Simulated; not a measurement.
# Changing one interface of Cd/AlN/Cd

Aim: how does a layer inserted at one face change the conductance of Cd/AlN/Cd? Both electrodes are Cd hcp(0001); the barrier is AlN zinc blende(111) (whole bilayers). In the first transport cell, after relaxation, the nearest pair of electrode and barrier is Cd–N at 2.76 Å, at a slant, at the lower face and Cd–Al at 3.12 Å, at a slant, at the upper one. Added layers are forced onto the same net, whatever their own spacing. All share a net of side 3.071 Å, which strains the lower electrode by +1.4 % and the barrier by -1.3 %, against typed lattice constants near PBE's. The first steps treat the bulk electrodes alone.

Main program and level: unnamed code; PBE DFT, plane waves, PAW files, in the first sound run; inputs show where later runs differ.

### 1. The starting structure

The structure is hexagonal, space group P6_3/mmc (No. 194). The conventional cell has a = 3.071 Å, b = 3.071 Å, c = 5.646 Å, α = 90.00°, β = 90.00°, γ = 120.00°. Nearest to Cd lie 12 Cd at 3.07 to 3.33 Å.

### 2. The strained electrode

The electrode is held to the junction's net and relaxed along the normal; its spacing is used for the ideal lead layers.

The input, input.yaml:

```yaml
crystal:
  lattice:
    - [3.071, 0.0, 0.0]
    - [-1.5355, 2.659564015, 0.0]
    - [0.0, 0.0, 5.646009901]
  atoms:
    - { symbol: Cd, position: [0.0, 0.0, 0.0] }
    - { symbol: Cd, position: [0.3333333333, 0.6666666667, 0.5] }
kpoints:
  mp_grid: { grid: [12, 12, 6] }
scf:
  occupations: { method: fermi_dirac, width: 0.1 }
  max_iter: 150
hamiltonian:
  xc: pbe
relax:
  f_tol: 0.01
  max_steps: 40
  cell: { fix: [a, b, angles] }
```

The run is started by

```sh
> dft run input.yaml --threads 4 --pin off --max-ram 10240MiB --backend cpu --events-out ev --progress --plain --runs-dir out
```

Numbers of over 12 decimals in the logs are rounded to 6 here.

The log of the run:

```text
Engine: dft, x86_64-unknown-linux-gnu
Pseudopotentials: kind: paw
Pseudopotential: Cd, paw, valence charge 20, recommended cutoff 420 eV (normal), Cd.paw
Functional definition: PBE
  parameter kappa = 0.804
  parameter beta = 0.066725
  exchange = pbe_x(kappa = kappa, mu = beta*pi^2/3)
  correlation = pbe_c(beta = beta)
Crystal: 2 atoms, lattice volume = 46.114 Å³
Basis set: ecut = 420 eV, 883 PW (Γ), exchange–correlation on 48×48×80 points (8 copies of the dense FFT grid, shifted against one another)
Bands: 24, of which v1, the nominal top of the filled ones, is band 20 counted from 1 (19 counted from 0)
Symmetry: 24 space group operations
Space group: P63/mmc (ITA 194), of the structure as read, at distance tolerance 3.6e-5 Å
k-points: 76 of 864
Non-local potential: Cd, projectors of the file, l = 0: 3, l = 1: 2, l = 2: 2, l = 3: 1
PAW form: soft (Blöchl's): semilocal exchange-correlation on the pseudo side does not see the compensation charge
PAW one-centre angular grid: Cd, 590 points (default); XC on 64 Gauss nodes
Initial density: superposition of atomic densities (neutral atoms: chi_scale 0, normalization atom), corrected by the library's trained network
Initial wavefunctions: pseudopotential atomic-orbital guess
Functional: x = pbe(κ = 0.804, μ = 0.219515), c = pbe(β = 0.066725)
SCF iter   1: F=—  HF=-16508.902830 eV  |F-HF|=—  |Δ(HF+E_count)|=         —  Δρ=6.53e-4  dr2=1.46e-4  ethr=1.77e-3  ⟨swp⟩=5.5  Hψ=6971  notcnv=0
preconditioner: auto → Kerker (q_TF=auto, 2.664 Å⁻¹)  [metal: Δε(μ)=0.042 eV  Ē_g=12.866 eV  σ=0.100 eV  W_gap=0.11  n_scr=22 (ndim 8)  ℏωp=26.8 eV  f_vac=0.000  D(μ)=0.87/eV (n_scr^D=2)]
SCF iter   2: F=—  HF=-16508.903366 eV  |F-HF|=—  |Δ(HF+E_count)|=   5.36e-4  Δρ=4.18e-4  dr2=6.50e-5  ethr=3.65e-7  ⟨swp⟩=2.3  Hψ=3959  notcnv=0
SCF iter   3: F=—  HF=-16508.903423 eV  |F-HF|=—  |Δ(HF+E_count)|=   5.68e-5  Δρ=7.04e-5  dr2=2.53e-6  ethr=1.62e-7  ⟨swp⟩=2.1  Hψ=2719  notcnv=0
SCF iter   4: F=—  HF=-16508.903423 eV  |F-HF|=—  |Δ(HF+E_count)|=   4.49e-7  Δρ=4.18e-5  dr2=4.84e-7  ethr=6.32e-9  ⟨swp⟩=2.1  Hψ=2924  notcnv=0
iter 5 did not close the SCF: its close was put off for the readings that it lacked (scf_convergence_deferred on its scf_iter line)
SCF iter   5: F=-16508.903423 eV  HF=-16508.903423 eV  |F-HF|=3.06e-8  |Δ(HF+E_count)|=   6.22e-8  Δρ=1.44e-5  dr2=4.74e-8  ethr=1.21e-9  ⟨swp⟩=2.6  Hψ=3298  notcnv=0
SCF iter   6: F=-16508.903423 eV  HF=-16508.903423 eV  |F-HF|=5.02e-10  |Δ(HF+E_count)|=   4.58e-8  Δρ=2.56e-6  dr2=2.31e-9  ethr=1.19e-10  ⟨swp⟩=1.8  Hψ=5745  notcnv=0
SCF 1 converged in 6 iterations: F = -16508.903423 eV  dr2 = 2.31e-9
  greatest PAW one-centre occupation: 1.000 electrons in one spin orbital (limit 2), on the Cd atom at site 1 (counted from 0), in its partial waves of l = 0
relax step   1: F+E_penalty+E_count = -16508.90342268 eV  Δ(F+E_penalty+E_count) = +0.000e0 eV  max|allowed force component| = 1.110e-16 eV/Å  Δτ_max = 0.0000 Å  P = -0.392 GPa  Ω = 46.114 Å³  fix = [a, b, alpha, beta, gamma]  reactions: a -1.189, b -1.189 GPa  (6 SCF iters, dr2 threshold 1.00e-7 eV, accepted)
Crystal: 2 atoms, lattice volume = 46.679 Å³
Basis set: ecut = 420 eV, 895 PW (Γ), exchange–correlation on 48×48×80 points (8 copies of the dense FFT grid, shifted against one another)
Initial density: handed on by an earlier stage of this run
Initial wavefunctions: those handed on with the density
iter 1 solved again at ethr=3.33e-7 eV; its pass at ethr=3.10e-3 eV (dr2=1.33e-4 eV) is discarded
SCF iter   1: F=—  HF=-16508.906639 eV  |F-HF|=—  |Δ(HF+E_count)|=         —  Δρ=4.48e-4  dr2=1.23e-4  ethr=3.33e-7  ⟨swp⟩=2.4  Hψ=9835  notcnv=0
preconditioner: auto → Kerker (q_TF=auto, 2.659 Å⁻¹)  [metal: Δε(μ)=0.062 eV  Ē_g=12.821 eV  σ=0.100 eV  W_gap=0.15  n_scr=22 (ndim 8)  ℏωp=26.6 eV  f_vac=0.000  D(μ)=0.77/eV (n_scr^D=2)]
SCF iter   2: F=—  HF=-16508.906626 eV  |F-HF|=—  |Δ(HF+E_count)|=   1.35e-5  Δρ=2.43e-4  dr2=4.38e-5  ethr=3.09e-7  ⟨swp⟩=2.0  Hψ=2587  notcnv=0
SCF iter   3: F=—  HF=-16508.906619 eV  |F-HF|=—  |Δ(HF+E_count)|=   6.64e-6  Δρ=9.41e-5  dr2=6.75e-6  ethr=1.10e-7  ⟨swp⟩=1.5  Hψ=2235  notcnv=0
SCF iter   4: F=—  HF=-16508.906618 eV  |F-HF|=—  |Δ(HF+E_count)|=   5.80e-7  Δρ=2.19e-5  dr2=2.29e-7  ethr=1.69e-8  ⟨swp⟩=2.0  Hψ=2706  notcnv=0
SCF iter   5: F=-16508.906618 eV  HF=-16508.906618 eV  |F-HF|=1.31e-10  |Δ(HF+E_count)|=   2.59e-8  Δρ=5.46e-6  dr2=9.50e-9  ethr=5.00e-10  ⟨swp⟩=3.9  Hψ=5798  notcnv=0
SCF 2 converged in 5 iterations: F = -16508.906618 eV  dr2 = 9.50e-9
relax step   2: F+E_penalty+E_count = -16508.90661846 eV  Δ(F+E_penalty+E_count) = -3.196e-3 eV  max|allowed force component| = 4.626e-17 eV/Å  Δτ_max = 0.0000 Å  P = -0.826 GPa  Ω = 46.679 Å³  energy of the carried Pulay correction = -2.106e-4 eV  fix = [a, b, alpha, beta, gamma]  reactions: a -1.592, b -1.592 GPa  (5 SCF iters, dr2 threshold 2.00e-7 eV, accepted)
Crystal: 2 atoms, lattice volume = 47.485 Å³
Basis set: ecut = 420 eV, 907 PW (Γ), exchange–correlation on 48×48×80 points (8 copies of the dense FFT grid, shifted against one another)
iter 1 solved again at ethr=4.77e-7 eV; its pass at ethr=3.10e-3 eV (dr2=1.91e-4 eV) is discarded
SCF iter   1: F=—  HF=-16508.907947 eV  |F-HF|=—  |Δ(HF+E_count)|=         —  Δρ=5.87e-4  dr2=2.17e-4  ethr=4.77e-7  ⟨swp⟩=2.1  Hψ=10075  notcnv=0
preconditioner: auto → Kerker (q_TF=auto, 2.651 Å⁻¹)  [metal: Δε(μ)=0.053 eV  Ē_g=12.746 eV  σ=0.100 eV  W_gap=0.13  n_scr=22 (ndim 8)  ℏωp=26.4 eV  f_vac=0.000  D(μ)=0.68/eV (n_scr^D=2)]
SCF iter   2: F=—  HF=-16508.907908 eV  |F-HF|=—  |Δ(HF+E_count)|=   3.85e-5  Δρ=3.13e-4  dr2=7.68e-5  ethr=4.77e-7  ⟨swp⟩=2.1  Hψ=2600  notcnv=0
SCF iter   3: F=—  HF=-16508.907894 eV  |F-HF|=—  |Δ(HF+E_count)|=   1.40e-5  Δρ=1.24e-4  dr2=1.23e-5  ethr=1.92e-7  ⟨swp⟩=1.5  Hψ=2284  notcnv=0
SCF iter   4: F=—  HF=-16508.907893 eV  |F-HF|=—  |Δ(HF+E_count)|=   1.16e-6  Δρ=2.97e-5  dr2=4.18e-7  ethr=3.08e-8  ⟨swp⟩=2.0  Hψ=2724  notcnv=0
SCF iter   5: F=-16508.907893 eV  HF=-16508.907893 eV  |F-HF|=7.28e-10  |Δ(HF+E_count)|=   4.18e-8  Δρ=7.28e-6  dr2=1.77e-8  ethr=5.00e-10  ⟨swp⟩=4.0  Hψ=5907  notcnv=0
SCF 3 converged in 5 iterations: F = -16508.907893 eV  dr2 = 1.77e-8
relax step   3: F+E_penalty+E_count = -16508.90789279 eV  Δ(F+E_penalty+E_count) = -1.274e-3 eV  max|allowed force component| = 5.551e-17 eV/Å  Δτ_max = 0.0000 Å  P = -1.378 GPa  Ω = 47.485 Å³  energy of the carried Pulay correction = -5.040e-4 eV  fix = [a, b, alpha, beta, gamma]  reactions: a -2.027, b -2.027 GPa  (5 SCF iters, dr2 threshold 2.00e-7 eV, accepted)
[...]
relax step   4: F+E_penalty+E_count = -16508.90794221 eV  Δ(F+E_penalty+E_count) = -4.941e-5 eV  max|allowed force component| = 7.401e-17 eV/Å  Δτ_max = 0.0000 Å  P = -1.326 GPa  Ω = 47.405 Å³  energy of the carried Pulay correction = -4.751e-4 eV  fix = [a, b, alpha, beta, gamma]  reactions: a -1.987, b -1.987 GPa  (4 SCF iters, dr2 threshold 1.54e-8 eV, accepted)
Initial wavefunctions: pseudopotential atomic-orbital guess (no wavefunctions were taken with the density)
iter 1 solved again at ethr=4.09e-9 eV; its pass at ethr=3.10e-3 eV (dr2=1.63e-6 eV) is discarded
SCF iter   1: F=—  HF=-16508.908380 eV  |F-HF|=—  |Δ(HF+E_count)|=         —  Δρ=8.15e-5  dr2=5.47e-7  ethr=4.09e-9  ⟨swp⟩=3.5  Hψ=11951  notcnv=0
preconditioner: auto → Kerker (q_TF=auto, 2.652 Å⁻¹)  [metal: Δε(μ)=0.041 eV  Ē_g=12.745 eV  σ=0.100 eV  W_gap=0.10  n_scr=22 (ndim 8)  ℏωp=26.4 eV  f_vac=0.000  D(μ)=0.68/eV (n_scr^D=2)]
SCF iter   2: F=—  HF=-16508.908380 eV  |F-HF|=—  |Δ(HF+E_count)|=   8.27e-7  Δρ=4.04e-5  dr2=1.47e-7  ethr=1.37e-9  ⟨swp⟩=3.0  Hψ=4075  notcnv=0
SCF iter   3: F=—  HF=-16508.908380 eV  |F-HF|=—  |Δ(HF+E_count)|=   1.13e-7  Δρ=9.25e-6  dr2=9.91e-9  ethr=3.68e-10  ⟨swp⟩=2.7  Hψ=3063  notcnv=0
SCF iter   4: F=—  HF=-16508.908380 eV  |F-HF|=—  |Δ(HF+E_count)|=   5.03e-9  Δρ=8.53e-7  dr2=1.61e-10  ethr=2.48e-11  ⟨swp⟩=2.0  Hψ=2717  notcnv=0
SCF iter   5: F=-16508.908380 eV  HF=-16508.908380 eV  |F-HF|=0.00e0  |Δ(HF+E_count)|=  1.24e-10  Δρ=1.28e-7  dr2=1.11e-11  ethr=1.00e-12  ⟨swp⟩=5.0  Hψ=7630  notcnv=0
SCF 5 converged in 5 iterations: F = -16508.908380 eV  dr2 = 1.11e-11
relax step   5: F+E_penalty+E_count = -16508.90837971 eV  Δ(F+E_penalty+E_count) = -4.375e-4 eV  max|allowed force component| = 9.252e-17 eV/Å  Δτ_max = 0.0000 Å  P = -1.331 GPa  Ω = 47.405 Å³  fix = [a, b, alpha, beta, gamma]  reactions: a -1.990, b -1.990 GPa  stress off target by 1.22e-2 GPa on what of the cell is left free  SCF on the basis re-selected at this cell (its energy is not comparable with the rows above)  (5 SCF iters)
basis re-selected at this cell: Δ(F+E_penalty+E_count) = -4.375e-4 eV, ΔP = -0.005 GPa vs the last step (what re-selecting the basis moved, of the pressure what is left beyond the Pulay correction that the steps carried, after the strain that the cell walked since its last selection, with what the two solves' SCF thresholds leave and, on support functions, any second-order correction that the steps lacked; it is no m [...]
SCF converged after 5 iterations
Free energy (F): -16508.908380 eV
Harris-Foulkes:  -16508.908380 eV  (|F-HF|=0.00e0)
Internal energy: -16508.886001 eV  (E = F + TS)
E sigma→0 (E₀):  -16508.897190 eV
Entropy (-TS):   -0.022379 eV (-11.189 meV/atom)
Fermi energy:    13.067997 eV
--- Per-component energies (eV) ---
  E_band       = -848.994520
  E_kinetic    = 1008.691283
  E_local      = -6184.049909  (includes V_loc(G=0)·N_el)
  E_nonlocal   = 64.259189
  E_hartree    = 2891.380851
  E_xc         = -353.608307
  E_vxc        = -443.439758  (∫ρ·V_xc dr)
  E_paw        = -8164.421046  (= ΣΔE_a)
  E_vpaw       = -1077.216975  (= ΣTr[D̂ρ^β])
  E_aug_tail   = 0.000025  (compensation charges beyond the density's cutoff)
  E_ewald      = -5771.138087
  E_smearing   = -0.022379  (= −TS)
  E_closure    = -0.000000  (closes the sum)
  Σ components = -16508.908380   (vs F -16508.908380, Δ=0.00e0)
--- Forces (eV/Å), atoms counted from 1 ---
  atom   1  Cd     0.00000000    -0.00000000     0.00000000
  atom   2  Cd     0.00000000     0.00000000     0.00000000
  max |Σ_I F_I| component: 1.85e-17 eV/Å
--- Stress (GPa, compression-positive) ---
       -1.990199       0.000000       0.000000
        0.000000      -1.990199       0.000000
        0.000000       0.000000      -0.012230
  P = ⅓ Tr σ = -1.3309 GPa (-13.309 kbar)
--- Relaxed structure (4 steps of the walk, 4 accepted, 1 SCFs on fresh bases) ---
  F+E_penalty+E_count = -16508.90837971 eV   max|allowed force component| = 9.252e-17 eV/Å   (the final SCF, on the basis selected at the relaxed cell)
  cell:  # Å, volume = 47.4048 Å³
    - [3.071000, 0, 0.0]
    - [-1.535500, 2.659564, 0.0]
    - [0.0, 0.0, 5.804065]
  atoms:
    - { symbol: Cd, position: [9.251858539620026e-18, -5.0885221963063393e-17, 0.0] }
    - { symbol: Cd, position: [0.333333, 0.666667, 0.500000] }
```

It took 9.4 s on 4 threads of Intel Xeon at 2.50GHz (Skylake/Cascade Lake), shared host; peak memory 0.41 GiB.

Relaxation path:

```csv
step,energy less that of the first step (eV),largest force component (eV/Å),pressure (GPa),volume (Å³)
1,0.0000,0.0000,-0.39,46.11
2,-0.0032,0.0000,-0.83,46.68
3,-0.0045,0.0000,-1.38,47.49
4,-0.0045,0.0000,-1.33,47.40
5*,-0.0050,0.0000,-1.33,47.40
```

Relaxation steps marked * repeat the geometry before them on a plane-wave basis chosen anew for their cell, so energy and pressure can jump there.

The run keeps the 24 symmetry operations that it works with, so distortions that break them were not tested.

```csv
"conventional cell, symmetrised",before,after,change
a (Å),3.071,3.071,-0.0 %
b (Å),3.071,3.071,-0.0 %
c (Å),5.646,5.804,+2.8 %
volume (Å³/atom),23.06,23.70,+2.8 %
```

The relaxed structure:

```xyz
2
Lattice="3.0710 0.0000 0.0000 -1.5355 2.6596 0.0000 0.0000 0.0000 5.8041" Properties=species:S:1:pos:R:3 pbc="T T T"
Cd    0.0000    0.0000    0.0000
Cd    0.0000    1.7730    2.9020
```

Numbers from this step:

- free energy: -16508.9084 eV
- Fermi energy: 13.07 eV
- pressure: -1.331 GPa

The cell grew by 2.8 % in volume.

(Part 1 of 6 ends here.)

[Logs are printed without paths, hosts, clocks, repeated set-up lines and the standing remarks that a program may print on its own settings, such as how far it seeks lower states.]

[Hosts, paths, dates, database ids (printed as entryN), source tags and the programs' standing remarks are cut or masked in the printed files.]
